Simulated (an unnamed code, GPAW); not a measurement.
# benzene-1,3-dithiol between two Ni chains: relaxation, then transmission at several levels

Aim: the conductance of benzene-1,3-dithiol between two Ni chains after relaxation, and whether geometry, basis or functional moves it most.

Program: GPAW 26.7.0 and the unnamed code. Level of theory: unnamed-code plane waves; relaxation of the junction with the lead ends held; PAW set soft_1, in the first sound run; inputs show where later runs differ. Results are calculated unless marked as measured.

## Step 1: Starting point

The cell holds 28 atoms: 16 Ni, 2 S, 4 H and 6 C. Its edges and angles: a = 18.088 Å, b = 9.310 Å, c = 37.783 Å, α = 90.0°, β = 90.0°, γ = 90.0°. Regions: left lead, 8 atoms (8 Ni); channel, 12 atoms (2 S, 4 H and 6 C); right lead, 8 atoms (8 Ni). Vacuum lies along a and b. The structure is stacked along c, and the current runs across the ab planes.

## Step 2: Relaxing the atoms

Transmission follows bond lengths closely, so the atoms between the held lead ends are relaxed first, from a slightly shaken start that lets symmetry break.

Input file input.yaml:

```yaml
crystal:
  lattice:
    - [18.0876779068, 0.0, 0.0]
    - [0.0, 9.3099375671, 0.0]
    - [0.0, 0.0, 37.7829553279]
  atoms:
    - { symbol: Ni, position: [0.5, 0.5, 0.0285843177], spin: 1.0 }
    - { symbol: Ni, position: [0.5, 0.5, 0.0857529532], spin: 1.0 }
    - { symbol: Ni, position: [0.5, 0.5, 0.1429215887], spin: 1.0 }
    - { symbol: Ni, position: [0.5, 0.5, 0.2000902241], spin: 1.0 }
    - { symbol: Ni, position: [0.5, 0.5, 0.2572588596], spin: 1.0 }
    - { symbol: Ni, position: [0.5, 0.5, 0.3144274951], spin: 1.0 }
    - { symbol: Ni, position: [0.4979983343, 0.5004232829, 0.3714127168], spin: 1.0 }
    - { symbol: Ni, position: [0.4991305435, 0.5009387955, 0.4295019076], spin: 1.0 }
    - { symbol: S, position: [0.5960152239, 0.6462078055, 0.4271881454] }
    - { symbol: H, position: [0.7515805385, 0.6531792768, 0.4430021206] }
    - { symbol: C, position: [0.6455617824, 0.6448554686, 0.4692523934] }
    - { symbol: C, position: [0.7202998744, 0.6474570151, 0.4683038912] }
    - { symbol: H, position: [0.549667123, 0.6506996818, 0.5001710775] }
    - { symbol: C, position: [0.602152066, 0.6519943506, 0.4997541821] }
    - { symbol: C, position: [0.7613553245, 0.655170922, 0.49868041] }
    - { symbol: H, position: [0.8197604738, 0.6542777358, 0.5011131722] }
    - { symbol: C, position: [0.7222557344, 0.6461222585, 0.531332418] }
    - { symbol: C, position: [0.6431486839, 0.649307559, 0.5324980555] }
    - { symbol: H, position: [0.7526361691, 0.6504645519, 0.5570160728] }
    - { symbol: S, position: [0.5947215497, 0.6501150617, 0.5715414397] }
    - { symbol: Ni, position: [0.4986004896, 0.5024466906, 0.5716224425], spin: 1.0 }
    - { symbol: Ni, position: [0.5021257415, 0.4948485011, 0.6290163344], spin: 1.0 }
    - { symbol: Ni, position: [0.5, 0.5, 0.6855725049], spin: 1.0 }
    - { symbol: Ni, position: [0.5, 0.5, 0.7427411404], spin: 1.0 }
    - { symbol: Ni, position: [0.5, 0.5, 0.7999097759], spin: 1.0 }
    - { symbol: Ni, position: [0.5, 0.5, 0.8570784113], spin: 1.0 }
    - { symbol: Ni, position: [0.5, 0.5, 0.9142470468], spin: 1.0 }
    - { symbol: Ni, position: [0.5, 0.5, 0.9714156823], spin: 1.0 }
magnetization:
  spin_polarized: true
kpoints:
  mp_grid: { grid: [1, 1, 2] }
hamiltonian:
  xc: pbe
  pseudopotentials: { kind: paw, paw: { folder: soft_1 } }
scf:
  occupations: { method: fermi_dirac, width: 0.1 }
relax:
  f_tol: 0.03
  max_steps: 80
  constraints: [{ sites: [0, 1, 2, 3, 4, 5, 22, 23, 24, 25, 26, 27] }]
```

Started as:

```
$ dft run input.yaml --threads 4 --pin off --max-ram 8192MiB --backend cpu --events-out ev --progress --plain --runs-dir out
```

Numbers of over 12 decimals in the logs are rounded to 6 here.

Log:

```text
Engine: dft, aarch64-unknown-linux-gnu
Pseudopotentials: kind: paw
Pseudopotential: Ni, paw, valence charge 18, recommended cutoff 420 eV (normal), soft_1/Ni.paw
Pseudopotential: S, paw, valence charge 6, recommended cutoff 420 eV (normal), soft_1/S.paw
Pseudopotential: H, paw, valence charge 1, recommended cutoff 420 eV (normal), soft_1/H.paw
Pseudopotential: C, paw, valence charge 4, recommended cutoff 420 eV (normal), soft_1/C.paw
Functional definition: PBE
  parameter kappa = 0.804
  parameter beta = 0.066725
  exchange = pbe_x(kappa = kappa, mu = beta*pi^2/3)
  correlation = pbe_c(beta = beta)
Crystal: 28 atoms, lattice volume = 6362.467 Å³
Basis set: ecut = 420 eV, 124401 PW (Γ), exchange–correlation on 250×128×512 points (8 copies of the dense FFT grid, shifted against one another)
Bands: 207, of which v1, the nominal top of the filled ones, is band 164 counted from 1 (163 counted from 0)
Symmetry: 1 space group operations
Space group: P1 (ITA 1), of the structure as read, at distance tolerance 1.9e-4 Å
Magnetic group: BNS 1.1 (UNI 1), of the structure as read, at distance tolerance 1.9e-4 Å
k-points: 2
Non-local potential: Ni, projectors of the file, l = 0: 3, l = 1: 2, l = 2: 3, l = 3: 1
Non-local potential: S, projectors of the file, l = 0: 2, l = 1: 2, l = 2: 1
Non-local potential: H, projectors of the file, l = 0: 2, l = 1: 1
Non-local potential: C, projectors of the file, l = 0: 2, l = 1: 2, l = 2: 1
PAW form: soft (Blöchl's): semilocal exchange-correlation on the pseudo side does not see the compensation charge
PAW one-centre angular grid: Ni, 590 points (default); XC on 64 Gauss nodes
PAW one-centre angular grid: S, 110 points (default); XC on 64 Gauss nodes
PAW one-centre angular grid: H, 110 points (default); XC on 64 Gauss nodes
PAW one-centre angular grid: C, 110 points (default); XC on 64 Gauss nodes
Initial density: superposition of atomic densities (neutral atoms: chi_scale 0, normalization atom)
Starting moments: Σ|m| = 16 μB on 16 of 28 sites
Initial wavefunctions: pseudopotential atomic-orbital guess
Functional: x = pbe(κ = 0.804, μ = 0.219515), c = pbe(β = 0.066725)
iter 1 solved again at ethr=1.74e-2 eV; its pass at ethr=1.00e-1 eV (dr2=5.70e1 eV) is discarded
SCF iter   1: F=—  HF=-96750.980823 eV  |F-HF|=—  |Δ(HF+E_count)|=         —  Δρ=1.93e-2 (↑1.93e-2 ↓9.95e-3)  dr2=5.32e1  dr2_m=2.90e0  M=19.217 μB ∫|m|=19.439 μB  β_m=0.30  ethr=1.74e-2  ⟨swp⟩=14.8  Hψ=4870  notcnv=0
Mixer restart at iter 1: flushing history
preconditioner: auto → LDOS  [metal: Δε(μ)=0.003 eV  Ē_g=5.264 eV  σ=0.100 eV  W_gap=0.01  n_scr=504 (ndim 8)  ℏωp=6.5 eV  f_vac=0.843  D(μ)=60.49/eV (n_scr^D=230)]
spin=Collinear: LDOS preconditioning applied to the charge; magnetization (m = ρ↑ − ρ↓) channel mixes plain (no charge-response kernel on spin).
SCF iter   2: F=—  HF=-96752.928117 eV  |F-HF|=—  |Δ(HF+E_count)|=    1.95e0  Δρ=1.15e-2 (↑1.15e-2 ↓6.51e-3)  dr2=1.89e1  dr2_m=2.04e0  M=19.790 μB ∫|m|=20.035 μB  β_m=0.52  ethr=1.62e-2  ⟨swp⟩=3.5  Hψ=1710  notcnv=0
SCF iter   3: F=—  HF=-96762.421571 eV  |F-HF|=—  |Δ(HF+E_count)|=    9.49e0  Δρ=2.42e-3 (↑2.09e-3 ↓2.42e-3)  dr2=2.07e0  dr2_m=1.28e-1  M=19.224 μB ∫|m|=19.734 μB  β_m=0.53  ethr=5.77e-3  ⟨swp⟩=14.2  Hψ=2567  notcnv=0  defer=12
SCF iter   4: F=—  HF=-96764.143252 eV  |F-HF|=—  |Δ(HF+E_count)|=    1.72e0  Δρ=2.35e-3 (↑2.35e-3 ↓2.26e-3)  dr2=1.22e0  dr2_m=4.28e-2  M=18.888 μB ∫|m|=19.593 μB  β_m=0.57  ethr=6.30e-4  ⟨swp⟩=9.5  Hψ=2737  notcnv=0  defer=28
SCF iter   5: F=—  HF=-96764.268604 eV  |F-HF|=—  |Δ(HF+E_count)|=   1.25e-1  Δρ=1.94e-3 (↑1.94e-3 ↓7.85e-4)  dr2=3.09e-1  dr2_m=5.29e-2  M=18.314 μB ∫|m|=19.063 μB  β_m=0.63  ethr=3.73e-4  ⟨swp⟩=6.0  Hψ=1772  notcnv=0  defer=23
SCF iter   6: F=—  HF=-96764.323068 eV  |F-HF|=—  |Δ(HF+E_count)|=   5.45e-2  Δρ=9.09e-4 (↑6.91e-4 ↓9.09e-4)  dr2=3.34e-2  dr2_m=2.85e-2  M=17.945 μB ∫|m|=18.706 μB  β_m=0.81  ethr=9.41e-5  ⟨swp⟩=7.2  Hψ=2121  notcnv=0  defer=43
SCF iter   7: F=—  HF=-96764.381025 eV  |F-HF|=—  |Δ(HF+E_count)|=         —  Δρ=8.70e-4 (↑5.27e-4 ↓8.70e-4)  dr2=4.18e-2  dr2_m=1.62e-2  M=17.683 μB ∫|m|=18.430 μB  β_m=0.81  ethr=1.02e-5  ⟨swp⟩=6.5  Hψ=2518  notcnv=0  defer=33
SCF iter   8: F=—  HF=-96764.383318 eV  |F-HF|=—  |Δ(HF+E_count)|=         —  Δρ=3.62e-4 (↑1.84e-4 ↓3.62e-4)  dr2=1.08e-2  dr2_m=1.52e-3  M=17.693 μB ∫|m|=18.439 μB  β_m=0.81  ethr=1.02e-5  ⟨swp⟩=4.5  Hψ=1834  notcnv=0  defer=30
SCF iter   9: F=—  HF=-96764.384856 eV  |F-HF|=—  |Δ(HF+E_count)|=   1.54e-3  Δρ=1.54e-4 (↑1.54e-4 ↓1.45e-4)  dr2=2.03e-3  dr2_m=5.87e-4  M=17.702 μB ∫|m|=18.446 μB  β_m=0.79  ethr=3.28e-6  ⟨swp⟩=6.2  Hψ=2240  notcnv=0  defer=26
SCF iter  10: F=—  HF=-96764.385024 eV  |F-HF|=—  |Δ(HF+E_count)|=   1.68e-4  Δρ=1.26e-4 (↑7.61e-5 ↓1.26e-4)  dr2=9.71e-4  dr2_m=2.83e-4  M=17.693 μB ∫|m|=18.440 μB  β_m=0.87  ethr=6.17e-7  ⟨swp⟩=6.0  Hψ=2245  notcnv=0  defer=14
SCF iter  11: F=—  HF=-96764.385106 eV  |F-HF|=—  |Δ(HF+E_count)|=   8.25e-5  Δρ=5.54e-5 (↑5.54e-5 ↓3.91e-5)  dr2=2.15e-4  dr2_m=7.04e-5  M=17.678 μB ∫|m|=18.424 μB  β_m=0.78  ethr=2.96e-7  ⟨swp⟩=5.0  Hψ=1983  notcnv=0  defer=12
SCF iter  12: F=—  HF=-96764.385156 eV  |F-HF|=—  |Δ(HF+E_count)|=   5.00e-5  Δρ=2.37e-5 (↑1.52e-5 ↓2.37e-5)  dr2=3.41e-5  dr2_m=9.08e-6  M=17.684 μB ∫|m|=18.429 μB  β_m=0.87  ethr=6.56e-8  ⟨swp⟩=4.0  Hψ=1884  notcnv=0  defer=15
SCF iter  13: F=—  HF=-96764.385176 eV  |F-HF|=—  |Δ(HF+E_count)|=   1.99e-5  Δρ=1.67e-5 (↑8.82e-6 ↓1.67e-5)  dr2=1.38e-5  dr2_m=4.85e-6  M=17.687 μB ∫|m|=18.433 μB  β_m=0.94  ethr=1.04e-8  ⟨swp⟩=6.0  Hψ=2242  notcnv=0  defer=9
SCF iter  14: F=—  HF=-96764.385198 eV  |F-HF|=—  |Δ(HF+E_count)|=   2.14e-5  Δρ=1.78e-5 (↑1.05e-5 ↓1.78e-5)  dr2=2.11e-5  dr2_m=3.88e-6  M=17.686 μB ∫|m|=18.433 μB  β_m=0.93  ethr=4.21e-9  ⟨swp⟩=6.8  Hψ=2451  notcnv=0  defer=6
SCF iter  15: F=—  HF=-96764.385206 eV  |F-HF|=—  |Δ(HF+E_count)|=   7.86e-6  Δρ=1.25e-5 (↑9.16e-6 ↓1.25e-5)  dr2=1.18e-5  dr2_m=2.58e-6  M=17.687 μB ∫|m|=18.435 μB  β_m=0.96  ethr=4.21e-9  ⟨swp⟩=5.8  Hψ=2372  notcnv=0  defer=3
SCF iter  16: F=—  HF=-96764.385210 eV  |F-HF|=—  |Δ(HF+E_count)|=   4.62e-6  Δρ=1.27e-5 (↑8.58e-6 ↓1.27e-5)  dr2=1.51e-5  dr2_m=1.09e-6  M=17.688 μB ∫|m|=18.436 μB  β_m=0.97  ethr=3.59e-9  ⟨swp⟩=5.0  Hψ=2049  notcnv=0  defer=3
SCF iter  17: F=—  HF=-96764.385207 eV  |F-HF|=—  |Δ(HF+E_count)|=   3.13e-6  Δρ=1.77e-5 (↑5.92e-6 ↓1.77e-5)  dr2=2.50e-5  dr2_m=2.94e-6  M=17.686 μB ∫|m|=18.434 μB  β_m=0.90  ethr=3.59e-9  ⟨swp⟩=5.2  Hψ=2300  notcnv=0  defer=2
[...]
SCF iter   5: F=—  HF=-96768.021353 eV  |F-HF|=—  |Δ(HF+E_count)|=   1.84e-5  Δρ=8.68e-6 (↑6.76e-6 ↓8.68e-6)  dr2=4.75e-6  dr2_m=1.42e-6  M=17.001 μB ∫|m|=18.011 μB  β_m=0.67  ethr=1.49e-8  ⟨swp⟩=2.0  Hψ=2333  notcnv=0  defer=62
SCF iter   6: F=—  HF=-96768.021360 eV  |F-HF|=—  |Δ(HF+E_count)|=   6.11e-6  Δρ=5.17e-6 (↑3.34e-6 ↓5.17e-6)  dr2=1.23e-6  dr2_m=5.87e-7  M=17.001 μB ∫|m|=18.012 μB  β_m=0.79  ethr=1.45e-9  ⟨swp⟩=2.2  Hψ=2338  notcnv=0  defer=62
SCF iter   7: F=—  HF=-96768.021362 eV  |F-HF|=—  |Δ(HF+E_count)|=   2.23e-6  Δρ=3.45e-6 (↑2.03e-6 ↓3.45e-6)  dr2=7.84e-7  dr2_m=1.44e-7  M=17.001 μB ∫|m|=18.012 μB  β_m=0.79  ethr=3.74e-10  ⟨swp⟩=2.0  Hψ=2340  notcnv=0  defer=62
SCF iter   8: F=—  HF=-96768.021362 eV  |F-HF|=—  |Δ(HF+E_count)|=   7.08e-7  Δρ=1.90e-6 (↑8.57e-7 ↓1.90e-6)  dr2=1.69e-7  dr2_m=4.83e-8  M=17.001 μB ∫|m|=18.012 μB  β_m=0.89  ethr=2.39e-10  ⟨swp⟩=2.0  Hψ=2324  notcnv=0  defer=62
SCF iter   9: F=—  HF=-96768.021363 eV  |F-HF|=—  |Δ(HF+E_count)|=   5.31e-7  Δρ=1.22e-6 (↑6.75e-7 ↓1.22e-6)  dr2=9.30e-8  dr2_m=2.14e-8  M=17.001 μB ∫|m|=18.012 μB  β_m=0.94  ethr=5.14e-11  ⟨swp⟩=2.0  Hψ=2337  notcnv=0  defer=62
SCF iter  10: F=—  HF=-96768.021363 eV  |F-HF|=—  |Δ(HF+E_count)|=   1.03e-7  Δρ=8.75e-7 (↑5.67e-7 ↓8.75e-7)  dr2=7.10e-8  dr2_m=9.90e-9  M=17.001 μB ∫|m|=18.012 μB  β_m=0.92  ethr=2.84e-11  ⟨swp⟩=3.0  Hψ=2358  notcnv=0  defer=62
SCF iter  11: F=—  HF=-96768.021363 eV  |F-HF|=—  |Δ(HF+E_count)|=   1.09e-7  Δρ=6.93e-7 (↑4.46e-7 ↓6.93e-7)  dr2=3.95e-8  dr2_m=4.44e-9  M=17.001 μB ∫|m|=18.012 μB  β_m=0.89  ethr=2.16e-11  ⟨swp⟩=2.5  Hψ=2346  notcnv=0  defer=62
SCF iter  12: F=—  HF=-96768.021363 eV  |F-HF|=—  |Δ(HF+E_count)|=   4.52e-8  Δρ=1.30e-6 (↑2.74e-7 ↓1.30e-6)  dr2=1.85e-7  dr2_m=2.06e-8  M=17.001 μB ∫|m|=18.012 μB  β_m=0.93  ethr=1.20e-11  ⟨swp⟩=3.0  Hψ=2332  notcnv=0  defer=62
SCF iter  13: F=-96768.021363 eV  HF=-96768.021363 eV  |F-HF|=3.87e-8  |Δ(HF+E_count)|=   2.60e-8  Δρ=8.77e-7 (↑2.13e-7 ↓8.77e-7)  dr2=7.83e-8  dr2_m=8.30e-9  M=17.001 μB ∫|m|=18.012 μB  ethr=1.20e-11  ⟨swp⟩=2.0  Hψ=4102  notcnv=0
SCF 35 converged in 13 iterations: F = -96768.021363 eV  dr2 = 7.83e-8
relax step  35: F+E_penalty+E_count = -96768.02136326 eV  Δ(F+E_penalty+E_count) = -7.047e-5 eV  max|allowed force component| = 6.823e-3 eV/Å  Δτ_max = 0.0369 Å  (13 SCF iters, accepted)
SCF converged after 13 iterations
Magnetization: 17.0009 μB (172.5004 up, 155.4996 down)
Absolute magnetization: 18.0166 μB (∫|ρ↑−ρ↓|, with the PAW one-centre terms)
Spin contamination: 0.2069 ħ² per cell (⟨S²⟩ above its minimum at these occupations)
Per-site moments (μB) at R_I (Å): [(1.088596, 0.891000), (1.097016, 0.891000), (1.081437, 0.891000), (1.084597, 0.891000), (1.061040, 0.891000), (0.928683, 0.891000), (0.719650, 0.888957), (0.719580, 0.889386), (0.018259, 0.748856), (-0.000443538, 0.449502), (-0.00567124, 0.578366), (0.00898417, 0.449502), (-0.000316446, 0.449853), (0.00784055, 0.449853), (-0.00286978, 0.449950), (6.822682621122947e-5, 0.449950), (0.00869144, 0.449546), (-0.00600353, 0.580044), (-0.000401628, 0.449546), (0.055570, 0.734136), (0.926672, 0.870247), (0.987581, 0.898458), (1.006070, 0.891000), (1.096542, 0.891000), (1.079126, 0.891000), (1.091014, 0.891000), (1.089409, 0.891000), (1.093750, 0.891000)]
Free energy (F): -96768.021363 eV
Harris-Foulkes:  -96768.021363 eV  (|F-HF|=3.87e-8)
Internal energy: -96766.616123 eV  (E = F + TS)
E sigma→0 (E₀):  -96767.318743 eV
Entropy (-TS):   -1.405241 eV (-50.187 meV/atom)
Fermi energy:    -3.955221 eV
--- Per-component energies (eV) ---
  E_band       = -11174.912944
  E_kinetic    = 6182.579050
  E_local      = -183604.933161  (includes V_loc(G=0)·N_el)
  E_nonlocal   = -1559.143821
  E_hartree    = 90240.494383
  E_xc         = -2234.532386
  E_vxc        = -2795.484150  (∫ρ·V_xc dr)
  E_paw        = -28450.312068  (= ΣΔE_a)
  E_vpaw       = -9878.934278  (= ΣTr[D̂ρ^β])
  E_aug_tail   = 0.010593  (compensation charges beyond the density's cutoff)
  E_ewald      = 22659.221289
  E_smearing   = -1.405241  (= −TS)
  E_closure    = -0.000000  (closes the sum)
  Σ components = -96768.021363   (vs F -96768.021363, Δ=0.00e0)
--- Forces (eV/Å), atoms counted from 1 ---
  atom   1  Ni     0.00177908     0.00050583     0.03584505
  atom   2  Ni     0.00184336    -0.00502008     0.00081704
  atom   3  Ni    -0.00135708     0.00612614    -0.05202731
  atom   4  Ni    -0.00162288    -0.00509082     0.06745489
  atom   5  Ni     0.03064344     0.00275277    -0.08261956
  atom   6  Ni    -0.03556561     0.01346223     0.71022313
  atom   7  Ni     0.00187120     0.00189582     0.00216082
  atom   8  Ni    -0.00016845    -0.00269159    -0.00272658
  atom   9  S      0.00041156     0.00304016     0.00682296
  atom  10  H      0.00022776    -0.00090865     0.00036681
  atom  11  C     -0.00142156    -0.00202939    -0.00392833
  atom  12  C     -0.00058152     0.00012848    -0.00115642
  atom  13  H     -0.00014068    -0.00019046    -0.00004481
  atom  14  C      0.00096247     0.00286539     0.00076842
  atom  15  C     -0.00032048     0.00092828     0.00110630
  atom  16  H      0.00024865    -0.00167301     0.00038302
  atom  17  C      0.00079185    -0.00299943    -0.00053016
  atom  18  C     -0.00402721    -0.00049156     0.00296557
  atom  19  H      0.00039548     0.00027564     0.00003182
  atom  20  S      0.00176913    -0.00063830    -0.00206050
  atom  21  Ni     0.00013443     0.00238040     0.00292702
  atom  22  Ni    -0.00004909    -0.00101094    -0.00206028
  atom  23  Ni     0.01157072    -0.14570670    -0.61934325
  atom  24  Ni    -0.00946113     0.17661763     0.04555418
  atom  25  Ni     0.00301699    -0.03128271    -0.13238817
  atom  26  Ni     0.00034847    -0.00634457     0.03566854
  atom  27  Ni    -0.00077652     0.00538175     0.03285494
  atom  28  Ni    -0.00050813    -0.01033830    -0.04708316
  max |Σ_I F_I| component: 5.60e-5 eV/Å
--- Relaxed structure (35 steps of the walk, 35 accepted, 0 SCFs on fresh bases) ---
  F+E_penalty+E_count = -96768.02136326 eV   max|allowed force component| = 6.823e-3 eV/Å
  atoms:
    - { symbol: Ni, position: [0.5, 0.500000, 0.0285843177] }
    - { symbol: Ni, position: [0.5, 0.500000, 0.0857529532] }
    - { symbol: Ni, position: [0.5, 0.500000, 0.1429215887] }
    - { symbol: Ni, position: [0.5, 0.500000, 0.2000902241] }
    - { symbol: Ni, position: [0.5, 0.500000, 0.2572588596] }
    - { symbol: Ni, position: [0.5, 0.500000, 0.3144274951] }
    - { symbol: Ni, position: [0.522603, 0.621426, 0.365923] }
    - { symbol: Ni, position: [0.487140, 0.388553, 0.368322] }
    - { symbol: S, position: [0.462681, 0.536727, 0.410586] }
    - { symbol: H, position: [0.621009, 0.476888, 0.429273] }
    - { symbol: C, position: [0.512761, 0.514836, 0.451875] }
    - { symbol: C, position: [0.588935, 0.487754, 0.453540] }
    - { symbol: H, position: [0.412436, 0.550771, 0.481864] }
    - { symbol: C, position: [0.471616, 0.529037, 0.483200] }
    - { symbol: C, position: [0.622859, 0.475258, 0.486596] }
    - { symbol: H, position: [0.682141, 0.454513, 0.487985] }
    - { symbol: C, position: [0.582431, 0.488505, 0.517869] }
    - { symbol: C, position: [0.505983, 0.515510, 0.516671] }
    - { symbol: H, position: [0.609893, 0.478035, 0.543413] }
    - { symbol: S, position: [0.448427, 0.532275, 0.554651] }
    - { symbol: Ni, position: [0.495696, 0.528764, 0.605690] }
    - { symbol: Ni, position: [0.492791, 0.681969, 0.649506] }
    - { symbol: Ni, position: [0.5, 0.500000, 0.6855725049] }
    - { symbol: Ni, position: [0.5, 0.500000, 0.7427411404] }
    - { symbol: Ni, position: [0.5, 0.500000, 0.7999097759] }
    - { symbol: Ni, position: [0.5, 0.500000, 0.8570784113] }
    - { symbol: Ni, position: [0.5, 0.500000, 0.9142470468] }
    - { symbol: Ni, position: [0.5, 0.500000, 0.971416] }
```

Wall time 2.1 h (4 threads of Arm Neoverse V1, shared host); peak memory 7.4 GiB; 8.2 h of CPU time.

Relaxation path (22 of 35):

```
step  energy less that of the first step (eV)  largest force component (eV/Å)
   1                                   0.0000                          8.8753
   3                                  -1.2627                          1.1464
   4                                  -1.5194                          0.4841
   6                                  -1.9233                          0.3094
   7                                  -2.1481                          0.2802
   9                                  -2.3962                          0.2159
  11                                  -2.5583                          0.5971
  12                                  -2.6902                          0.2263
  14                                  -2.9616                          0.2276
  16                                  -3.2161                          0.1677
  17                                  -3.3078                          0.1895
  19                                  -3.4276                          0.1147
  20                                  -3.4671                          0.1095
  22                                  -3.5341                          0.2288
  24                                  -3.5886                          0.0727
  25                                  -3.6066                          0.0868
  27                                  -3.6247                          0.1553
  29                                  -3.6323                          0.1365
  30                                  -3.6338                          0.1362
  32                                  -3.6359                          0.0196
  33                                  -3.6359                          0.0195
  35                                  -3.6361                          0.0068
```

The atoms that moved most (Å):

```
atom      dx      dy      dz  length
 H16  -2.489  -1.860  -0.496   3.147
 H19  -2.582  -1.605  -0.514   3.083
 C15  -2.505  -1.675  -0.457   3.048
 C17  -2.529  -1.467  -0.509   2.968
 S20  -2.646  -1.097  -0.638   2.935
 H10  -2.362  -1.641  -0.519   2.922
 C12  -2.376  -1.487  -0.558   2.858
 C18  -2.481  -1.246  -0.598   2.840
```

This step gave:

```
free energy            : -96768.0214 eV
smearing term TS       : 1.405 eV
magnetization          : 17.00 μB
absolute magnetization : 18.02 μB
symmetry operations    : 1
```

Site moment by element, in μB:

```
element  atoms  mean  spread (r.m.s.)  least  largest
     Ni     16  1.01             0.12   0.72     1.10
      S      2  0.04             0.02   0.02     0.06
      H      4  0.00             0.00   0.00     0.00
      C      6  0.00             0.01  -0.01     0.01
```

The atoms farthest from the mean of their element:

```
atom        x, y, z (Å)  site moment (μB)
 Ni8  8.81, 3.62, 13.92              0.72
 Ni7  9.45, 5.79, 13.83              0.72
 Ni2   9.04, 4.65, 3.24              1.10
Ni24  9.04, 4.65, 28.06              1.10
Ni28  9.04, 4.65, 36.70              1.09
Ni21  8.97, 4.92, 22.88              0.93
Ni26  9.04, 4.65, 32.38              1.09
 Ni6  9.04, 4.65, 11.88              0.93
```

The relaxation lowered the energy of the cell by 3.64 eV.

(Part 1 of 4 ends here.)

[Logs are printed without paths, hosts, clocks, repeated set-up lines and the standing remarks that a program may print on its own settings, such as how far it seeks lower states.]

[Hosts, paths, dates, database ids (printed as entryN), source tags and the programs' standing remarks are cut or masked in the printed files.]
